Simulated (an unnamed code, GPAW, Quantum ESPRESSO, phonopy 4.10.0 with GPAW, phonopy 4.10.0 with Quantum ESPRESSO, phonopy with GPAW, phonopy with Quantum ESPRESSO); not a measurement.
# NaMo (Pm-3m): what a setting does to phonons from forces

Aim: how the phonons of NaMo (Pm-3m) from displaced cells move with one setting.

Program: Quantum ESPRESSO 7.5. Level of theory: DFT LDA, scalar-relativistic, plane waves, JTH PAW pseudopotentials (first level). Results are calculated unless marked as measured.

The structure was built from a prototype and need not be the compound's stable phase.

## Step 1: Set-up

The structure is cubic, space group Pm-3m (No. 221). Conventional cell: a = 3.683 Å, b = 3.683 Å, c = 3.683 Å, α = 90.00°, β = 90.00°, γ = 90.00°. Mo has 8 Na at 3.19 Å nearest. Nearest to Na lie 8 Mo at 3.19 Å. Farther neighbours are not listed.

Structure file:

```cif
data_structure
_symmetry_space_group_name_H-M 'P 1'
_symmetry_Int_Tables_number 1
_cell_length_a 3.6833
_cell_length_b 3.6833
_cell_length_c 3.6833
_cell_angle_alpha 90.000
_cell_angle_beta 90.000
_cell_angle_gamma 90.000
_cell_volume 49.97
loop_
_atom_site_label
_atom_site_type_symbol
_atom_site_fract_x
_atom_site_fract_y
_atom_site_fract_z
_atom_site_occupancy
Mo1 Mo 0.00000 0.00000 0.00000 1
Na2 Na 0.50000 0.50000 0.50000 1
```

## Step 2: A first look

A cheap run with smearing and empty bands tells whether the crystal has a gap, which sets the smearing width and the k meshes later on.

This step: DFT LDA, scalar-relativistic, plane waves, PAW; PAW set soft_1 (unnamed code).

The input, input.yaml:

```yaml
crystal:
  lattice:
    - [3.68329454, 0.0, 0.0]
    - [0.0, 3.68329454, 0.0]
    - [0.0, 0.0, 3.68329454]
  atoms:
    - { symbol: Mo, position: [0.0, 0.0, 0.0] }
    - { symbol: Na, position: [0.5, 0.5, 0.5] }
kpoints:
  mp_grid: { grid: [6, 6, 6] }
hamiltonian:
  xc: lda
  pseudopotentials: { kind: paw, paw: { folder: soft_1 }, xc_functional: pbe }
scf:
  occupations: { method: gaussian, width: 0.1 }
output:
  forces: true
  stress: true
  eigenvalues: true
```

Launch:

```console
dft run input.yaml --threads 2 --pin off --max-ram 5120MiB --backend cpu --events-out ev --progress --plain --runs-dir out
```

Numbers of over 12 decimals in the logs are rounded to 6 here.

Output:

```text
Engine: dft, x86_64-unknown-linux-gnu
Pseudopotentials: kind: paw
Pseudopotential: Mo, paw, valence charge 14, recommended cutoff 420 eV (normal), soft_1/Mo.paw
Pseudopotential: Na, paw, valence charge 9, recommended cutoff 420 eV (normal), soft_1/Na.paw
Functional definition: SPW92
  exchange = slater_x
  correlation = pw_c
Crystal: 2 atoms, lattice volume = 49.970 Å³
Basis set: ecut = 420 eV, 949 PW (Γ)
Bands: 16, of which v1, the nominal top of the filled ones, is band 12 counted from 1 (11 counted from 0)
Symmetry: 48 space group operations
Space group: Pm-3m (ITA 221), of the structure as read, at distance tolerance 3.7e-5 Å
k-points: 20 of 216
Non-local potential: Mo, projectors of the file, l = 0: 3, l = 1: 2, l = 2: 2, l = 3: 1
Non-local potential: Na, projectors of the file, l = 0: 3, l = 1: 2, l = 2: 1
PAW form: soft (Blöchl's): semilocal exchange-correlation on the pseudo side does not see the compensation charge
[...]
E_ewald      = -1931.304571
  E_core_change = 0.613706  (= ΣΔE_core)
  E_smearing   = -0.025805  (= −TS)
  E_closure    = 0.000000  (closes the sum)
  Σ components = -6304.486367   (vs F -6304.486367, Δ=0.00e0)
--- Forces (eV/Å), atoms counted from 1 ---
  atom   1  Mo    -0.00000000     0.00000000    -0.00000000
  atom   2  Na     0.00000000     0.00000000     0.00000000
  max |Σ_I F_I| component: 7.63e-30 eV/Å
--- Stress (GPa, compression-positive) ---
      -13.753584       0.000000       0.000000
        0.000000     -13.753584      -0.000000
        0.000000      -0.000000     -13.753584
  P = ⅓ Tr σ = -13.7536 GPa (-137.536 kbar)
--- Band table (eV; the first three rows and the last of 20) ---
  k-point 0: bands = [... 8 lower, 2.5031, 5.5105, 5.5105, 7.4088, 7.4088, 7.4088, 13.7636, 13.7636]
  k-point 1: bands = [... 8 lower, 2.8489, 5.5806, 5.6702, 7.2160, 7.2160, 7.4298, 11.9662, 14.2245]
  k-point 2: bands = [... 8 lower, 3.7415, 5.7287, 5.9895, 6.8770, 6.8770, 7.4722, 9.6760, 15.2477]
  k-point 19: bands = [... 8 lower, 5.5785, 5.5785, 5.5785, 8.0990, 8.0990, 10.4635, 10.4635, 10.4635]
[key lines of the parts left out:]
SCF converged after 7 iterations
Free energy (F): -6304.486367 eV
Fermi energy:    6.760405 eV
```

Wall time 1.7 s (2 threads of AMD EPYC 7R43, shared host); peak memory 0.33 GiB.

Numbers from this step:

```yaml
pressure: -13.75 GPa
volume_per_atom: 24.98 Å³
gap_on_the_k_mesh: 0 eV
```

No gap opens on this mesh, so smearing is kept; the start stands at -14 GPa.

## Step 3: The level's own cell, Quantum ESPRESSO LDA

A level has its own equilibrium cell, which is sought here; levels that aren't relaxed below take the first one's cell. Plane waves with JTH PAW potentials: the basis doesn't move with the atoms and converges with the cutoff.

This step: DFT LDA, scalar-relativistic, plane waves, JTH PAW pseudopotentials (Quantum ESPRESSO 7.5).

The input, relax.py:

```python
import os
import numpy as np
from ase.io import read, write
from ase.calculators.espresso import Espresso, EspressoProfile
from ase.constraints import FixSymmetry
from ase.optimize import BFGS
from ase.filters import FrechetCellFilter

def calculator(label):
    return Espresso(profile=EspressoProfile(command='mpirun -n 2 pw.x -nk 2', pseudo_dir=os.path.abspath('pseudo')), directory=label,
                    pseudopotentials={'Mo': 'Mo.upf', 'Na': 'Na.upf'}, kpts=(12, 12, 12),
                    input_data=dict(ecutwfc=68.0, ecutrho=340.0, occupations='smearing', smearing='fd', degauss=0.00735, conv_thr=1e-10,
                                    mixing_beta=0.7, electron_maxstep=200, tprnfor=True, tstress=True))

atoms = read('POSCAR')
atoms.set_constraint(FixSymmetry(atoms, symprec=1e-3))
atoms.calc = calculator('relax')
opt = BFGS(FrechetCellFilter(atoms), trajectory='relax.traj')
if not opt.run(fmax=0.002, steps=80):
    raise RuntimeError('relaxation not converged')
print('cell', atoms.cell.cellpar().round(4), 'volume per atom', round(atoms.get_volume() / len(atoms), 4))
```

The input, POSCAR:

```
Mo Na
 1.0000000000000000
     3.6832945399999999    0.0000000000000000    0.0000000000000000
     0.0000000000000000    3.6832945399999999    0.0000000000000000
     0.0000000000000000    0.0000000000000000    3.6832945399999999
 Mo  Na 
   1   1
Direct
  0.0000000000000000  0.0000000000000000  0.0000000000000000
  0.4999999999999999  0.4999999999999999  0.4999999999999999
```

Launch:

```console
python relax.py
```

Output:

```text
[clock times left out]
Step          Energy          fmax
BFGS:    0    -6297.920185        2.083288
BFGS:    1    -6298.099719        1.953654
BFGS:    2    -6298.848438        0.315559
BFGS:    3    -6298.855313        0.188911
BFGS:    4    -6298.859621        0.008089
BFGS:    5    -6298.859610        0.000125
cell [ 3.2433  3.2433  3.2433 90.     90.     90.    ] volume per atom 17.0576
```

Relaxation path:

| step | energy less that of the first step (eV) | volume (Å³) |
| --- | --- | --- |
| 1 | 0.0000 | 49.97 |
| 2 | -0.1795 | 47.79 |
| 3 | -0.9283 | 35.40 |
| 4 | -0.9351 | 33.41 |
| 5 | -0.9394 | 34.15 |
| 6 | -0.9394 | 34.12 |

| conventional cell, symmetrised | before | after | change |
| --- | --- | --- | --- |
| a (Å) | 3.683 | 3.243 | -11.9 % |
| b (Å) | 3.683 | 3.243 | -11.9 % |
| c (Å) | 3.683 | 3.243 | -11.9 % |
| volume (Å³/atom) | 24.98 | 17.06 | -31.7 % |

Final coordinates:

```xyz
2
Lattice="3.2433 0.0000 0.0000 0.0000 3.2433 0.0000 0.0000 0.0000 3.2433" Properties=species:S:1:pos:R:3 pbc="T T T"
Mo    0.0000    0.0000    0.0000
Na    1.6216    1.6216    1.6216
```

Worked out from the results:

```
volume per atom : 17.06 Å³
```

The cutoff is raised for this step, since the stress converges more slowly than the forces and a low one would shrink the cell.

## Step 4: Forces on displaced atoms, Quantum ESPRESSO LDA (own cell)

At the zone centre all cells move alike, so single atoms of the unit cell are moved, by 0.02 Å along the few directions that symmetry leaves unlike. A plane-wave run of another program serves as the yardstick of the series.

The input, forces.py:

```python
import os
import numpy as np
from ase.io import read, write
from ase.calculators.espresso import Espresso, EspressoProfile
from glob import glob

def calculator(label):
    return Espresso(profile=EspressoProfile(command='mpirun -n 2 pw.x -nk 2', pseudo_dir=os.path.abspath('pseudo')), directory=label,
                    pseudopotentials={'Mo': 'Mo.upf', 'Na': 'Na.upf'}, kpts=(12, 12, 12),
                    input_data=dict(ecutwfc=50.0, ecutrho=250.0, occupations='smearing', smearing='fd', degauss=0.00735, conv_thr=1e-10,
                                    mixing_beta=0.7, electron_maxstep=200, tprnfor=True, tstress=False))

forces = []
for name in sorted(glob('POSCAR-*')):
    atoms = read(name, format='vasp')
    atoms.calc = calculator(name.replace('POSCAR', 'disp'))
    forces.append(atoms.get_forces())
    print(name, 'energy', round(atoms.get_potential_energy(), 6), 'eV  largest force', round(float(abs(forces[-1]).max()), 5), 'eV/A', flush=True)
np.save('forces.npy', np.array(forces))
```

The input, POSCAR:

```
Mo Na
 1.0000000000000000
     3.2432658999999990    0.0000000000000000    0.0000000000000000
     0.0000000000000000    3.2432658999999990    0.0000000000000000
     0.0000000000000000    0.0000000000000000    3.2432658999999990
 Mo  Na 
   1   1
Direct
  0.0000000000000000  0.0000000000000000  0.0000000000000000
  0.5000000000000000  0.5000000000000000  0.5000000000000000
```

The input, displace.py:

```python
import phonopy
from phonopy.interface.calculator import read_crystal_structure, write_supercells_with_displacements

cell, info = read_crystal_structure('POSCAR', interface_mode='vasp')
ph = phonopy.Phonopy(cell, supercell_matrix=[1, 1, 1], primitive_matrix='P')
ph.generate_displacements(distance=0.02)
write_supercells_with_displacements('vasp', ph.supercell, ph.supercells_with_displacements)
ph.save('phonopy_disp.yaml')
print(len(ph.supercells_with_displacements), 'displaced supercells of', len(ph.supercell), 'atoms')
```

Launch:

```console
python displace.py
python forces.py
```

Output:

```text
POSCAR-001 energy -6298.803477 eV  largest force 0.11342 eV/A
POSCAR-002 energy -6298.803477 eV  largest force 0.11346 eV/A
```

The largest force component is 0.11 eV/Å. The forces are taken at 50 Ry, well under the cutoff of the relaxation, so they carry a larger basis error.

## Step 5: Force constants by phonopy, Quantum ESPRESSO LDA (own cell)

Forces over shifts give the constants, symmetry fills in the rest, and the drift of the forces is removed so that the acoustic modes vanish at Γ.

The input, phonons.py:

```python
import numpy as np
import phonopy

ph = phonopy.load('phonopy_disp.yaml', produce_fc=False, is_nac=False)
f = np.load('forces.npy')
ph.forces = f - f.mean(axis=1, keepdims=True)
ph.produce_force_constants()
ph.symmetrize_force_constants()
ph.run_qpoints([[0, 0, 0]])
print('THz', np.round(ph.qpoints.frequencies[0], 3))
ph.set_irreps([0, 0, 0], degeneracy_tolerance=0.05)
ph.show_irreps()
```

Launch:

```console
python phonons.py
```

Output:

```text
THz [0.    0.    0.    8.645 8.645 8.645]

-------------------------------
  Irreducible representations
-------------------------------
q-point: [0. 0. 0.]
Point group: m-3m
Point group at q-point: m-3m

Original rotation matrices:

     1         2         3         4         5         6
 --------  --------  --------  --------  --------  --------
  1  0  0  -1  0  0   0 -1  0   0  1  0  -1  0  0   1  0  0
  0  1  0   0 -1  0   1  0  0  -1  0  0   0 -1  0   0  1  0
  0  0  1   0  0 -1   0  0  1   0  0 -1   0  0  1   0  0 -1

     7         8         9        10        11        12
 --------  --------  --------  --------  --------  --------
  0  1  0   0 -1  0   1  0  0  -1  0  0   0 -1  0   0  1  0
 -1  0  0   1  0  0   0 -1  0   0  1  0  -1  0  0   1  0  0
  0  0  1   0  0 -1   0  0 -1   0  0  1   0  0 -1   0  0  1

    13        14        15        16        17        18
 --------  --------  --------  --------  --------  --------
 -1  0  0   1  0  0   0  1  0   0 -1  0   0  0  1   0  0 -1
  0  1  0   0 -1  0   1  0  0  -1  0  0   1  0  0  -1  0  0
  0  0 -1   0  0  1   0  0 -1   0  0  1   0  1  0   0 -1  0

    19        20        21        22        23        24
 --------  --------  --------  --------  --------  --------
  0  0  1   0  0 -1   0  0  1   0  0 -1   0  0  1   0  0 -1
  0 -1  0   0  1  0  -1  0  0   1  0  0   0  1  0   0 -1  0
  1  0  0  -1  0  0   0 -1  0   0  1  0  -1  0  0   1  0  0

    25        26        27        28        29        30
 --------  --------  --------  --------  --------  --------
  0  0 -1   0  0  1   0  0 -1   0  0  1   0  0 -1   0  0  1
  1  0  0  -1  0  0   0 -1  0   0  1  0  -1  0  0   1  0  0
  0 -1  0   0  1  0  -1  0  0   1  0  0   0  1  0   0 -1  0

    31        32        33        34        35        36
 --------  --------  --------  --------  --------  --------
  0  0 -1   0  0  1   0  1  0   0 -1  0   1  0  0  -1  0  0
[...]
37        38        39        40        41        42
 --------  --------  --------  --------  --------  --------
[...]
43        44        45        46        47        48
 --------  --------  --------  --------  --------  --------
[...]
Transformation matrix:

 1.000  0.000  0.000
 0.000  1.000  0.000
 0.000  0.000  1.000

Rotation matrices after transformation matrix:

     E         i        C4        S4       C4^2       sgh
 --------  --------  --------  --------  --------  --------
[...]
C4        S4       C4^2       sgh       C2        sgd
 --------  --------  --------  --------  --------  --------
[...]
C4^2       sgh       C2        sgd       C3        S6
 --------  --------  --------  --------  --------  --------
[...]
C2        sgd       C3        S6        C4        S4
 --------  --------  --------  --------  --------  --------
[...]
C3        S6        C2        sgd       C3        S6
 --------  --------  --------  --------  --------  --------
[...]
C4        S4        C3        S6        C4        S4
 --------  --------  --------  --------  --------  --------
[...]
0  1  0   0 -1  0   0  0  1   0  0 -1   0  0  1   0  0 -1
  1  0  0  -1  0  0   1  0  0  -1  0  0   0 -1  0   0  1  0

    C3        S6        C2        sgd       C3        S6
 --------  --------  --------  --------  --------  --------
  0 -1  0   0  1  0  -1  0  0   1  0  0   0 -1  0   0  1  0
  0  0  1   0  0 -1   0  0  1   0  0 -1   0  0 -1   0  0  1
 -1  0  0   1  0  0   0  1  0   0 -1  0   1  0  0  -1  0  0

    C2        sgd       C3        S6        C4        S4
 --------  --------  --------  --------  --------  --------
 -1  0  0   1  0  0   0  1  0   0 -1  0   1  0  0  -1  0  0
  0  0 -1   0  0  1   0  0 -1   0  0  1   0  0 -1   0  0  1
  0 -1  0   0  1  0  -1  0  0   1  0  0   0  1  0   0 -1  0

Character table:

  1 (  -0.000): T1u
    ( 3,   0.0) ( 3, 180.0) ( 1,   0.0) ( 1, 180.0) ( 1, 180.0) ( 1,   0.0)
    ( 1,   0.0) ( 1, 180.0) ( 1, 180.0) ( 1,   0.0) ( 1, 180.0) ( 1,   0.0)
    ( 1, 180.0) ( 1,   0.0) ( 1, 180.0) ( 1,   0.0) ( 0,   0.0) ( 0,   0.0)
    ( 1, 180.0) ( 1,   0.0) ( 0,   0.0) ( 0,   0.0) ( 1,   0.0) ( 1, 180.0)
    ( 0,   0.0) ( 0,   0.0) ( 1, 180.0) ( 1,   0.0) ( 0,   0.0) ( 0,   0.0)
    ( 1,   0.0) ( 1, 180.0) ( 0,   0.0) ( 0,   0.0) ( 1,   0.0) ( 1, 180.0)
    ( 0,   0.0) ( 0,   0.0) ( 1, 180.0) ( 1,   0.0) ( 0,   0.0) ( 0,   0.0)
    ( 1, 180.0) ( 1,   0.0) ( 0,   0.0) ( 0,   0.0) ( 1,   0.0) ( 1, 180.0)

  4 (   8.645): T1u
    ( 3,   0.0) ( 3, 180.0) ( 1,   0.0) ( 1, 180.0) ( 1, 180.0) ( 1,   0.0)
    ( 1,   0.0) ( 1, 180.0) ( 1, 180.0) ( 1,   0.0) ( 1, 180.0) ( 1,   0.0)
    ( 1, 180.0) ( 1,   0.0) ( 1, 180.0) ( 1,   0.0) ( 0,   0.0) ( 0,   0.0)
    ( 1, 180.0) ( 1,   0.0) ( 0,   0.0) ( 0,   0.0) ( 1,   0.0) ( 1, 180.0)
    ( 0,   0.0) ( 0,   0.0) ( 1, 180.0) ( 1,   0.0) ( 0,   0.0) ( 0,   0.0)
    ( 1,   0.0) ( 1, 180.0) ( 0,   0.0) ( 0,   0.0) ( 1,   0.0) ( 1, 180.0)
    ( 0,   0.0) ( 0,   0.0) ( 1, 180.0) ( 1,   0.0) ( 0,   0.0) ( 0,   0.0)
    ( 1, 180.0) ( 1,   0.0) ( 0,   0.0) ( 0,   0.0) ( 1,   0.0) ( 1, 180.0)
```

Numbers from this step:

* highest optical zone-centre mode (no LO-TO term): 288.4 cm⁻¹
* lowest optical zone-centre mode: 288.4 cm⁻¹

No LO-TO term; unit eigenvectors of the mass-weighted matrix. Modes at Γ, with each element's share of the kinetic energy:

| mode | frequency (cm⁻¹) | symmetry | Mo % | Na % |
| --- | --- | --- | --- | --- |
| 1 | 0.0 | T1u | 81 | 19 |
| 2 | 0.0 | T1u | 81 | 19 |
| 3 | 0.0 | T1u | 81 | 19 |
| 4 | 288.4 | T1u | 19 | 81 |
| 5 | 288.4 | T1u | 19 | 81 |
| 6 | 288.4 | T1u | 19 | 81 |

Displacements in mode 4 (288.4 cm⁻¹), the largest set to 1:
```
Mo1  0.00  0.00 -0.24
Na2  0.00  0.00  1.00
```

The lowest optical mode at Γ lies at 288 cm⁻¹.

## Step 6: Forces on displaced atoms, smearing 0.1 eV

Smearing blurs the Fermi surface: a wide one hides anomalies, a narrow one needs more k-points. Plane waves don't move with the atoms and converge with the cutoff; the PAW setups add fixed atomic parts.

This step: DFT LDA, scalar-relativistic, plane waves, GPAW PAW setups (GPAW 26.7.0).

The input, forces.py:

```python
import os
import numpy as np
from ase.io import read, write
from gpaw import GPAW, PW, FermiDirac
from glob import glob
from ase.parallel import parprint, world

def calculator(label):
    return GPAW(mode=PW(650), xc='LDA', kpts={'size': (14, 14, 14), 'gamma': True}, occupations=FermiDirac(0.1),
                convergence={'forces': 1e-4, 'density': 1e-7}, maxiter=200, txt=label + '.txt')

forces = []
for name in sorted(glob('POSCAR-*')):
    atoms = read(name, format='vasp')
    atoms.calc = calculator(name.replace('POSCAR', 'disp'))
    forces.append(atoms.get_forces())
    parprint(name, 'energy', round(atoms.get_potential_energy(), 6), 'eV  largest force', round(float(abs(forces[-1]).max()), 5), 'eV/A', flush=True)
if world.rank == 0:
    np.save('forces.npy', np.array(forces))
```

POSCAR is that of step 4.

displace.py is that of step 4.

Launch:

```console
python displace.py
mpirun -n 2 gpaw python forces.py
```

Output:

```text
POSCAR-001 energy -9.979029 eV  largest force 0.11137 eV/A
POSCAR-002 energy -9.979029 eV  largest force 0.11137 eV/A
```

The largest force component is 0.11 eV/Å.

## Step 7: From forces to phonons, smearing 0.1 eV

phonons.py is that of step 5.

Launch:

```console
python phonons.py
```

Output:

```text
THz [-0.     0.     0.     8.566  8.566  8.566]

-------------------------------
  Irreducible representations
-------------------------------
q-point: [0. 0. 0.]
Point group: m-3m
Point group at q-point: m-3m

Original rotation matrices:

     1         2         3         4         5         6
 --------  --------  --------  --------  --------  --------
  1  0  0  -1  0  0   0 -1  0   0  1  0  -1  0  0   1  0  0
  0  1  0   0 -1  0   1  0  0  -1  0  0   0 -1  0   0  1  0
  0  0  1   0  0 -1   0  0  1   0  0 -1   0  0  1   0  0 -1

     7         8         9        10        11        12
 --------  --------  --------  --------  --------  --------
[...]
13        14        15        16        17        18
 --------  --------  --------  --------  --------  --------
[...]
37        38        39        40        41        42
[...]
43        44        45        46        47        48
[...]
Transformation matrix:

 1.000  0.000  0.000
 0.000  1.000  0.000
 0.000  0.000  1.000

[...]
C4        S4       C4^2       sgh       C2        sgd
[...]
C4^2       sgh       C2        sgd       C3        S6
[...]
C2        sgd       C3        S6        C4        S4
[...]
C3        S6        C2        sgd       C3        S6
[...]
C4        S4        C3        S6        C4        S4
[...]
C3        S6        C2        sgd       C3        S6
 --------  --------  --------  --------  --------  --------
[...]
C2        sgd       C3        S6        C4        S4
 --------  --------  --------  --------  --------  --------
[...]
0  0 -1   0  0  1   0  0 -1   0  0  1   0  0 -1   0  0  1
  0 -1  0   0  1  0  -1  0  0   1  0  0   0  1  0   0 -1  0

Character table:

  1 (  -0.000): T1u
    ( 3,   0.0) ( 3, 180.0) ( 1,   0.0) ( 1, 180.0) ( 1, 180.0) ( 1,   0.0)
    ( 1,   0.0) ( 1, 180.0) ( 1, 180.0) ( 1,   0.0) ( 1, 180.0) ( 1,   0.0)
    ( 1, 180.0) ( 1,   0.0) ( 1, 180.0) ( 1,   0.0) ( 0,   0.0) ( 0,   0.0)
[...]
4 (   8.566): T1u
[...]
( 0,   0.0) ( 0,   0.0) ( 1, 180.0) ( 1,   0.0) ( 0,   0.0) ( 0,   0.0)
    ( 1, 180.0) ( 1,   0.0) ( 0,   0.0) ( 0,   0.0) ( 1,   0.0) ( 1, 180.0)
```

The highest optical mode goes from 288.4 cm⁻¹ in the first run to 285.7 cm⁻¹ in the same cell.

## Step 8: Side by side: Quantum ESPRESSO LDA JTH PAW 50 (own cell) and GPAW LDA 650, width 0.1 eV

Modes are matched by rank at each shared wavevector, so modes of unlike symmetry can be paired where their order differs.

Numbers from this step:

- root-mean-square difference: 2.64 cm⁻¹
- largest difference: 2.64 cm⁻¹

Mode numbers are those of the first run; the acoustic modes at Γ are left out. Frequencies side by side, by row:

| q (reciprocal lattice) | mode | Quantum ESPRESSO LDA JTH PAW 50 (own cell) (cm⁻¹) | GPAW LDA 650, width 0.1 eV (cm⁻¹) |
| --- | --- | --- | --- |
| 0 0 0 | 4 | 288.4 | 285.7 |
| 0 0 0 | 5 | 288.4 | 285.7 |
| 0 0 0 | 6 | 288.4 | 285.7 |

The largest difference on the solved modes is 2.6 cm⁻¹, 0.92 % of the first level's highest frequency.

(Part 1 of 2 ends here.)

[Host names and launcher messages were left out of these logs when they were recorded.]

[Logs are printed without paths, hosts, clocks, repeated set-up lines and the standing remarks that a program may print on its own settings, such as how far it seeks lower states.]

[Hosts, paths, dates, database ids (printed as entryN), source tags and the programs' standing remarks are cut or masked in the printed files.]
